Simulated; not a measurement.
# A BP sheet with a substitutional Al in every 18 sites: bands and core levels, part 2 of 6

Aim: core-level components, unfolded bands and work function of a BP sheet with a substitutional Al in every 18 sites.

DFT, PBE, plane-wave PAW, default files, scalar-relativistic.

So far, gap on the k-mesh (eV): step 2 (the plain sheet) 0.894.

### 3. Relaxing the atoms

System of this step: AlB9P8. The cell holds 18 atoms: 1 Al, 9 B and 8 P. Its edges and angles: a = 9.630 Å, b = 9.630 Å, c = 14.628 Å, α = 90.0°, β = 90.0°, γ = 120.0°. It derives from BP. How the cell was made: modified sheet; atom substituted; group: Al. Vacuum lies along c.

Levels and vacuum steps follow bond lengths, so the atoms are relaxed first. A dipole correction cancels the field between unlike faces.

Input file input.yaml:

```yaml
crystal:
  lattice:
    - [9.63, 0.0, 0.0]
    - [-4.815, 8.3398246384, 0.0]
    - [0.0, 0.0, 14.6284496723]
  atoms:
    - { symbol: Al, position: [0.555895774, 0.775797619, 0.521480392], spin: 0.3 }
    - { symbol: B, position: [0.773883512, 0.221058873, 0.481870185] }
    - { symbol: P, position: [0.888412092, 0.111847394, 0.481601926] }
    - { symbol: P, position: [0.557807268, 0.443902956, 0.481533006] }
    - { symbol: B, position: [0.106237421, 0.554920233, 0.481412358] }
    - { symbol: P, position: [0.889529474, 0.778423604, 0.481249618] }
    - { symbol: B, position: [0.111622927, 0.889809491, 0.481182291] }
    - { symbol: P, position: [0.221204202, 0.775966444, 0.481171518] }
    - { symbol: B, position: [0.778560369, 0.889162462, 0.480726347], spin: 0.3 }
    - { symbol: B, position: [0.777890756, 0.555123175, 0.480515464] }
    - { symbol: B, position: [0.44416214, 0.887968223, 0.480476087], spin: 0.3 }
    - { symbol: B, position: [0.447490006, 0.560482963, 0.480015909], spin: 0.3 }
    - { symbol: P, position: [0.220168896, 0.112174542, 0.47944243] }
    - { symbol: B, position: [0.445455586, 0.226992622, 0.479233882] }
    - { symbol: P, position: [0.223427107, 0.44440623, 0.479109528] }
    - { symbol: P, position: [0.556278195, 0.112645481, 0.478989686] }
    - { symbol: P, position: [0.890921979, 0.446365233, 0.478931737] }
    - { symbol: B, position: [0.111313635, 0.220460541, 0.478519608] }
magnetization:
  spin_polarized: true
kpoints:
  mp_grid: { grid: [3, 3, 1] }
scf:
  occupations: { method: fermi_dirac, width: 0.03 }
  n_extra_bands: 14
hamiltonian:
  xc: pbe
  pseudopotentials: { kind: paw }
output:
  forces: true
  write_potential: true
  volumetric_format: []
efield:
  axis: 3
  dipole_correction: true
relax:
  f_tol: 0.03
  max_steps: 45
```

On the command line:

```sh
> dft run input.yaml --threads 4 --pin off --max-ram 12288MiB --backend cpu --events-out ev --progress --plain --runs-dir out
```

Numbers of over 12 decimals in the logs are rounded to 6 here.

Log:

```text
Warning: the band count 49 (scf.n_extra_bands) hosts the net moment |M| = 1.2000 μB (N_el = 70) but caps the reachable moment at 2·n_bands − N_el = 28.0000 μB, below the 54 bands that the automatic rule leaves for it — a moment growing past the seed, or the majority channel's smearing tail, pins there with fewer empty majority states than that count leaves; raise or omit scf.n_extra_bands unless the cap is intended
[...]
Crystal: 18 atoms, lattice volume = 1174.848 Å³
Basis set: ecut = 420 eV, 22927 PW (Γ), exchange–correlation on 144×144×200 points (8 copies of the dense FFT grid, shifted against one another)
Bands: 49, of which v1, the nominal top of the filled ones, is band 35 counted from 1 (34 counted from 0)
Symmetry: 1 space group operations
k-points: 5 of 9 (time reversal used)
[...]
Starting moments: Σ|m| = 1.2 μB on 4 of 18 sites
[...]
SCF iter   1: F=—  HF=-7992.198958 eV  |F-HF|=—  |Δ(HF+E_count)|=         —  Δρ=2.22e-2 (↑2.07e-2 ↓2.22e-2)  dr2=3.03e1  dr2_m=3.79e-2  M=0.214 μB ∫|m|=0.463 μB  β_m=0.30  ethr=3.10e-3  p=0.000 e·Å  D=3.12e-8 V/Å  ΔV_dip=-0.00 eV  dr2_dipole=2.89e-2  V_vac-E_F(+/−)=7.44/7.44 eV  ⟨swp⟩=11.1  Hψ=3270  notcnv=0
efield: sawtooth ramp at fractional position 0.9500 (placed from the atoms, in the widest stretch of the axis that holds none; the zero of the levels goes with the place), width 0.1000; the density the first Hamiltonian is built on has a dipole p = 0.000 e·Å; the dipole correction subtracts the counter field D = 3.12e-8 V/Å, which shifts the + side's vacuum level by -0.00 eV against the − side's; the planar-averaged density in the ramp window peaks in size at 1.9e-7 e/Å³
[...]
spin=Collinear: LDOS preconditioning applied to the charge; magnetization (m = ρ↑ − ρ↓) channel mixes plain (no charge-response kernel on spin).
SCF iter   2: F=—  HF=-7985.679628 eV  |F-HF|=—  |Δ(HF+E_count)|=    6.52e0  Δρ=1.30e-2 (↑1.19e-2 ↓1.30e-2)  dr2=9.96e0  dr2_m=2.01e-2  M=0.212 μB ∫|m|=0.405 μB  β_m=0.30  ethr=3.10e-3  p=0.038 e·Å  D=5.79e-3 V/Å  ΔV_dip=-0.08 eV  dr2_dipole=1.86e-2  V_vac-E_F(+/−)=6.47/6.56 eV  ⟨swp⟩=3.0  Hψ=1052  notcnv=0  defer=65  κ⁻¹=1.0e0(r=1)
[...]
spin=Collinear: Resta preconditioning applied to the charge; magnetization (m = ρ↑ − ρ↓) channel mixes plain (no charge-response kernel on spin).
SCF iter   3: F=—  HF=-7982.253044 eV  |F-HF|=—  |Δ(HF+E_count)|=    3.43e0  Δρ=3.40e-3 (↑2.98e-3 ↓3.40e-3)  dr2=5.85e-1  dr2_m=1.31e-2  M=0.061 μB ∫|m|=0.267 μB  β_m=0.30  ethr=3.10e-3  p=0.144 e·Å  D=2.21e-2 V/Å  ΔV_dip=-0.32 eV  dr2_dipole=5.26e-4  V_vac-E_F(+/−)=5.19/5.51 eV  ⟨swp⟩=4.0  Hψ=989  notcnv=0  defer=67  κ⁻¹=1.6e-2(r=2)
[...]
SCF iter   7: F=—  HF=-7982.274343 eV  |F-HF|=—  |Δ(HF+E_count)|=   3.90e-3  Δρ=3.69e-4 (↑3.54e-4 ↓3.69e-4)  dr2=4.31e-4  dr2_m=1.32e-3  M=0.101 μB ∫|m|=0.214 μB  β_m=0.52  ethr=4.67e-6  p=0.171 e·Å  D=2.63e-2 V/Å  ΔV_dip=-0.38 eV  dr2_dipole=6.42e-7  V_vac-E_F(+/−)=4.65/5.03 eV  ⟨swp⟩=2.4  Hψ=818  notcnv=0  defer=73
[...]
spin-set hold released at iteration 7 (site moments contracting): the magnetisation degrees of freedom join the quasi-Newton model from the next iteration; the mixer history was flushed
SCF iter   8: F=—  HF=-7982.276019 eV  |F-HF|=—  |Δ(HF+E_count)|=   1.68e-3  Δρ=2.30e-4 (↑2.30e-4 ↓2.30e-4)  dr2=2.32e-4  dr2_m=5.27e-4  M=0.085 μB ∫|m|=0.186 μB  β_m=1.20  ethr=6.16e-7  p=0.171 e·Å  D=2.64e-2 V/Å  ΔV_dip=-0.39 eV  dr2_dipole=2.86e-7  V_vac-E_F(+/−)=4.64/5.03 eV  ⟨swp⟩=2.1  Hψ=734  notcnv=0  defer=73  κ⁻¹=1.0e0(r=1)
density mixer auto → broyden: no gap read (density of states about μ 0.47 of a free-electron gas's, 96 screened modes)
SCF iter   9: F=—  HF=-7982.277413 eV  |F-HF|=—  |Δ(HF+E_count)|=   1.39e-3  Δρ=5.95e-5 (↑5.95e-5 ↓4.69e-5)  dr2=5.75e-5  dr2_m=2.35e-5  M=0.050 μB ∫|m|=0.113 μB  β_m=1.20  ethr=3.32e-7  p=0.172 e·Å  D=2.65e-2 V/Å  ΔV_dip=-0.39 eV  dr2_dipole=3.97e-8  V_vac-E_F(+/−)=4.63/5.02 eV  ⟨swp⟩=3.2  Hψ=981  notcnv=0  defer=73  κ⁻¹=5.2e-2(r=2)
[...]
SCF iter  14: F=-7982.277665 eV  HF=-7982.277665 eV  |F-HF|=1.88e-8  |Δ(HF+E_count)|=   5.19e-7  Δρ=1.37e-6 (↑1.05e-6 ↓1.37e-6)  dr2=2.09e-8  dr2_m=1.35e-8  M=-0.000 μB ∫|m|=0.002 μB  ethr=1.07e-10  p=0.173 e·Å  D=2.66e-2 V/Å  ΔV_dip=-0.39 eV  dr2_dipole=6.25e-11  V_vac-E_F(+/−)=4.62/5.01 eV  ⟨swp⟩=10.9  Hψ=3603  notcnv=0
WARN: the starting moments were not kept: the SCF closed with an absolute magnetisation of 1.9e-3 μB, where they sum to 1.2 μB in size (4 sites). That is at most 0.1 of that sum. Measured as dr2_m measures the in/out step, that magnetisation stands 8.7e-8 eV from none, at or under the dr2_threshold of 2.3e-5 eV: it is no larger than a step whose dr2_m would equal this threshold. The system may hold no moment; this SC [...]
SCF 1 converged in 14 iterations: F = -7982.277665 eV  dr2 = 2.09e-8
[...]
relax step   1: F+E_penalty+E_count = -7982.27766476 eV  Δ(F+E_penalty+E_count) = +0.000e0 eV  max|allowed force component| = 3.877e0 eV/Å  Δτ_max = 0.0000 Å  (14 SCF iters, dr2 threshold 2.25e-5 eV, accepted)
[...]
Starting moments: Σ|m| = 1.2 μB on 4 of 18 sites; this step starts from the density that it was given
[...]
iter 1 solved again at ethr=1.28e-3 eV; its pass at ethr=3.10e-3 eV (dr2=8.99e-1 eV) is discarded
SCF iter   1: F=—  HF=-7983.385805 eV  |F-HF|=—  |Δ(HF+E_count)|=         —  Δρ=3.99e-3 (↑3.74e-3 ↓3.99e-3)  dr2=8.83e-1  dr2_m=1.35e-3  M=-0.001 μB ∫|m|=0.063 μB  β_m=0.30  ethr=1.28e-3  p=0.173 e·Å  D=2.66e-2 V/Å  ΔV_dip=-0.39 eV  dr2_dipole=6.63e-3  V_vac-E_F(+/−)=4.53/4.92 eV  ⟨swp⟩=1.2  Hψ=2242  notcnv=0  defer=58
efield: sawtooth ramp at fractional position 0.9500 (handed on by an earlier solve), width 0.1000; the density the first Hamiltonian is built on has a dipole p = 0.173 e·Å; the dipole correction subtracts the counter field D = 2.66e-2 V/Å, which shifts the + side's vacuum level by -0.39 eV against the − side's; the planar-averaged density in the ramp window peaks in size at 2.4e-7 e/Å³
[...]
SCF iter   2: F=—  HF=-7983.208713 eV  |F-HF|=—  |Δ(HF+E_count)|=   1.77e-1  Δρ=2.38e-3 (↑2.23e-3 ↓2.38e-3)  dr2=2.12e-1  dr2_m=8.08e-4  M=-0.001 μB ∫|m|=0.049 μB  β_m=0.30  ethr=1.26e-3  p=0.128 e·Å  D=1.97e-2 V/Å  ΔV_dip=-0.29 eV  dr2_dipole=4.32e-4  V_vac-E_F(+/−)=4.60/4.89 eV  ⟨swp⟩=3.2  Hψ=665  notcnv=0  defer=58  κ⁻¹=1.0e0(r=1)
[...]
SCF iter   8: F=-7983.380802 eV  HF=-7983.380802 eV  |F-HF|=2.96e-7  |Δ(HF+E_count)|=   2.27e-6  Δρ=3.50e-6 (↑3.47e-6 ↓3.50e-6)  dr2=2.95e-7  dr2_m=2.56e-8  M=-0.000 μB ∫|m|=0.000 μB  ethr=4.30e-9  p=0.057 e·Å  D=8.71e-3 V/Å  ΔV_dip=-0.13 eV  dr2_dipole=2.35e-9  V_vac-E_F(+/−)=4.68/4.81 eV  ⟨swp⟩=10.6  Hψ=4302  notcnv=0
[...]
SCF 3 converged in 8 iterations: F = -7983.380802 eV  dr2 = 2.95e-7
  Residual-converged pass: ⟨swp⟩=1.2  Hψ=549  notcnv=0  max |occ|·‖R‖ = 6.9e-9 eV (tolerance 1.0e-8 eV)  dr2=2.95e-7  dr2_m=2.56e-8  dr2_onsite=2.82e-8  max |Δocc| = 1.3e-13
[...]
relax step   3: F+E_penalty+E_count = -7983.38080188 eV  Δ(F+E_penalty+E_count) = -2.040e-1 eV  max|allowed force component| = 9.466e-2 eV/Å  Δτ_max = 0.1255 Å  (8 SCF iters, dr2 threshold 1.00e-4 eV, accepted)
[...]
relax step   4: F+E_penalty+E_count = -7983.38546083 eV  Δ(F+E_penalty+E_count) = -4.659e-3 eV  max|allowed force component| = 5.187e-2 eV/Å  Δτ_max = 0.0330 Å  (13 SCF iters, accepted)
[...]
relax step   5: F+E_penalty+E_count = -7983.39432792 eV  Δ(F+E_penalty+E_count) = -8.867e-3 eV  max|allowed force component| = 2.251e-1 eV/Å  Δτ_max = 0.2000 Å  (15 SCF iters, accepted)
[...]
relax step   6: F+E_penalty+E_count = -7983.39569539 eV  Δ(F+E_penalty+E_count) = -1.367e-3 eV  max|allowed force component| = 5.217e-1 eV/Å  Δτ_max = 0.1951 Å  (12 SCF iters, dr2 threshold 1.52e-5 eV, accepted)
[...]
relax step   7: F+E_penalty+E_count = -7983.41709987 eV  Δ(F+E_penalty+E_count) = -2.140e-2 eV  max|allowed force component| = 7.196e-2 eV/Å  Δτ_max = 0.0999 Å  (9 SCF iters, dr2 threshold 1.00e-4 eV, accepted)
[...]
relax step   8: F+E_penalty+E_count = -7983.41858989 eV  Δ(F+E_penalty+E_count) = -1.490e-3 eV  max|allowed force component| = 8.637e-3 eV/Å  Δτ_max = 0.0474 Å  (13 SCF iters, accepted)
SCF iter   1: F=—  HF=-7983.422634 eV  |F-HF|=—  |Δ(HF+E_count)|=         —  Δρ=5.96e-4 (↑5.73e-4 ↓5.96e-4)  dr2=1.67e-2  dr2_m=1.84e-5  M=-0.000 μB ∫|m|=0.009 μB  β_m=0.30  ethr=2.40e-4  p=0.004 e·Å  D=6.41e-4 V/Å  ΔV_dip=-0.01 eV  dr2_dipole=1.44e-5  V_vac-E_F(+/−)=4.77/4.78 eV  ⟨swp⟩=4.6  Hψ=1286  notcnv=0  defer=72
[...]
SCF iter  12: F=-7983.418878 eV  HF=-7983.418878 eV  |F-HF|=9.64e-11  |Δ(HF+E_count)|=   1.65e-9  Δρ=7.10e-8 (↑7.10e-8 ↓6.89e-8)  dr2=4.72e-11  dr2_m=4.32e-11  M=-0.000 μB ∫|m|=0.000 μB  ethr=1.00e-12  p=-0.002 e·Å  D=-2.36e-4 V/Å  ΔV_dip=0.00 eV  dr2_dipole=1.07e-13  V_vac-E_F(+/−)=4.78/4.78 eV  ⟨swp⟩=6.1  Hψ=2827  notcnv=0
[...]
SCF 9 converged in 12 iterations: F = -7983.418878 eV  dr2 = 4.72e-11
relax step   9: F+E_penalty+E_count = -7983.41887787 eV  Δ(F+E_penalty+E_count) = -2.880e-4 eV  max|allowed force component| = 6.025e-3 eV/Å  Δτ_max = 0.0381 Å  (12 SCF iters, accepted)
NSCF: frozen V_eff on 5 k-points
the band table was solved once a step of the walk had ended and its energy, with any forces and stress, was formed, with the checks that follow a solve (3675 applications of the Hamiltonian). They found nothing against the state; the energy, forces and stress were not computed again (output.eigenvalues in the input reference)
SCF converged after 12 iterations
Stability not checked: this state was not tested for a lower state beside it, because the mixer in use, unlike msr1, does not test its closes by its own steps (another_mixer; see scf.mixing.algorithm and scf.lower_state_search)
Magnetization: -0.0000 μB (35.0000 up, 35.0000 down)
Absolute magnetization: 0.0000 μB (∫|ρ↑−ρ↓|, with the PAW one-centre terms)
[...]
Per-site moments (μB) at R_I (Å): [(-6.802737211800523e-8, 0.826229), (8.364926917460918e-8, 0.771421), (1.068597966260858e-7, 0.744346), (1.2933073699968717e-8, 0.742567), (1.1953794422278034e-7, 0.770548), (8.228340693946395e-8, 0.746877), (2.7733414463455613e-8, 0.758354), (-2.1096702367654514e-7, 0.746718), (-4.3625715968653575e-7, 0.744346), (-7.445222481213378e-8, 0.770591), (4.991112827839166e-7, 0.743659), (3.200055767397964e-8, 0.742567), (-5.604381464520837e-8, 0.766039), (1.2826388684283812e-7, 0.754736), (-5.091395280604573e-8, 0.742993), (-2.427302947467067e-7, 0.743659), (-3.479379274704297e-8, 0.770548), (-5.0387421789080136e-8, 0.755307)]
Free energy (F): -7983.418878 eV
[...]
Internal energy: -7983.418465 eV  (E = F + TS)
E sigma→0 (E₀):  -7983.418671 eV
Entropy (-TS):   -0.000413 eV (-0.023 meV/atom)
Fermi energy:    -2.325892 eV
Dipole field:    D = -0.000236 V/Å  (p = -0.001531 e·Å, saw-weighted, corrected)
Work function:   Φ+ = 4.7825 eV   Φ− = 4.7791 eV
Levels:          The Fermi level and band energies are counted from a zero that moves with the ramp; work functions are not
[...]
--- Forces (eV/Å), atoms counted from 1 ---
  atom   1  Al     0.00091959    -0.00013361     0.00602468
  atom   2  B      0.00327240     0.00370246    -0.00068044
  atom   3  P     -0.00080033    -0.00410516    -0.00228963
  atom   4  P     -0.00078597     0.00215741     0.00177397
  atom   5  B      0.00091828     0.00248547    -0.00042584
  atom   6  P     -0.00043033    -0.00269091    -0.00013675
  atom   7  B      0.00221403     0.00199719     0.00333543
  atom   8  P      0.00039971    -0.00451301    -0.00087945
  atom   9  B      0.00290558     0.00413279    -0.00479259
  atom  10  B      0.00091492     0.00170295    -0.00240920
  atom  11  B     -0.00388728     0.00302703    -0.00333682
  atom  12  B      0.00341103    -0.00077239    -0.00332471
  atom  13  P      0.00028982    -0.00175549    -0.00057185
  atom  14  B     -0.00203535    -0.00166900     0.00097377
  atom  15  P     -0.00176598    -0.00169349     0.00250410
  atom  16  P     -0.00356704    -0.00153084     0.00400262
  atom  17  P     -0.00214133    -0.00151742    -0.00016647
  atom  18  B      0.00017016     0.00117513     0.00039626
  max |Σ_I F_I| component: 2.93e-6 eV/Å
--- Band table (eV; the first three rows and the last of 10) ---
  k-point 0 ↑: bands = [... 31 lower, -3.8010, -2.8003, -2.7111, -2.4904, -1.5438, -1.4809, -1.2364, 0.5259, ... 10 higher]
  k-point 1 ↑: bands = [... 31 lower, -3.5362, -3.4246, -3.1311, -2.9637, -2.0872, -0.9186, -0.6225, -0.3959, ... 10 higher]
  k-point 2 ↑: bands = [... 31 lower, -3.5789, -3.3733, -3.2167, -2.8236, -2.0909, -0.8655, -0.6665, -0.4538, ... 10 higher]
  k-point 4 ↓: bands = [... 31 lower, -3.5685, -3.3822, -3.2118, -2.8391, -2.0910, -0.8713, -0.6621, -0.4477, ... 10 higher]
--- Relaxed structure (9 steps of the walk, 9 accepted, 0 SCFs on fresh bases) ---
  F+E_penalty+E_count = -7983.41887787 eV   max|allowed force component| = 6.025e-3 eV/Å
  atoms:
    - { symbol: Al, position: [0.556401, 0.779419, 0.481989] }
    - { symbol: B, position: [0.777194, 0.221361, 0.483226] }
    - { symbol: P, position: [0.891669, 0.112272, 0.497732] }
    - { symbol: P, position: [0.552726, 0.440826, 0.490091] }
    - { symbol: B, position: [0.112868, 0.557094, 0.474561] }
    - { symbol: P, position: [0.892645, 0.781262, 0.501624] }
    - { symbol: B, position: [0.110648, 0.888508, 0.483022] }
    - { symbol: P, position: [0.221454, 0.781361, 0.464224] }
    - { symbol: B, position: [0.792397, 0.897329, 0.510796] }
    - { symbol: B, position: [0.777241, 0.557098, 0.490324] }
    - { symbol: B, position: [0.437828, 0.897612, 0.455970] }
    - { symbol: B, position: [0.436232, 0.539264, 0.480423] }
    - { symbol: P, position: [0.222022, 0.111182, 0.482858] }
    - { symbol: B, position: [0.444779, 0.222216, 0.479600] }
    - { symbol: P, position: [0.220911, 0.440611, 0.472897] }
    - { symbol: P, position: [0.553585, 0.112263, 0.469450] }
    - { symbol: P, position: [0.889358, 0.445599, 0.482867] }
    - { symbol: B, position: [0.110303, 0.222233, 0.485808] }
```

Elapsed: 4.8 min, on 4 threads of Arm Neoverse V2, shared host; peak memory 1.9 GiB.

Relaxation path:

```
step  energy less that of the first step (eV)  largest force component (eV/Å)
   1                                   0.0000                          3.8766
   2                                  -0.8992                          1.4799
   3                                  -1.1031                          0.0947
   4                                  -1.1078                          0.0519
   5                                  -1.1167                          0.2251
   6                                  -1.1180                          0.5217
   7                                  -1.1394                          0.0720
   8                                  -1.1409                          0.0086
   9                                  -1.1412                          0.0060
```

The atoms that moved most (Å):

| atom | dx | dy | dz | length |
| --- | --- | --- | --- | --- |
| Al1 | -0.013 | 0.030 | -0.578 | 0.579 |
| B9 | 0.094 | 0.068 | 0.440 | 0.455 |
| B11 | -0.107 | 0.080 | -0.358 | 0.383 |
| P6 | 0.016 | 0.024 | 0.298 | 0.299 |
| P8 | -0.024 | 0.045 | -0.248 | 0.253 |
| P3 | 0.029 | 0.004 | 0.236 | 0.238 |
| B12 | -0.006 | -0.177 | 0.006 | 0.177 |
| B10 | -0.016 | 0.016 | 0.143 | 0.145 |

Numbers from this step:

| Quantity | Value |
| --- | --- |
| free energy | -7983.4189 eV |
| energy at zero smearing | -7983.4187 eV |
| Fermi energy | -2.326 eV |
| symmetry operations | 1 |
| gap on the k-mesh | 0.3739 eV |
| ionisation potential, upper face | 4.947 eV |
| upper vacuum level less the lowest empty level (Kohn–Sham affinity) | 4.573 eV |
| ionisation potential, lower face | 4.944 eV |

The relaxation ends 63 meV an atom lower, with a largest force component of 0.0060 eV/Å. No moment survives the cycle: this start ends non-magnetic.

(Continued in part 3 of 6.)

[Logs are printed without paths, hosts, clocks, repeated set-up lines and the standing remarks that a program may print on its own settings, such as how far it seeks lower states.]

[Hosts, paths, dates, database ids (printed as entryN), source tags and the programs' standing remarks are cut or masked in the printed files.]

[Maps of the electrostatic potential energy from the program leave out the sawtooth potential of an applied field or a dipole correction, so their vacuum need not be flat; work functions include it.]
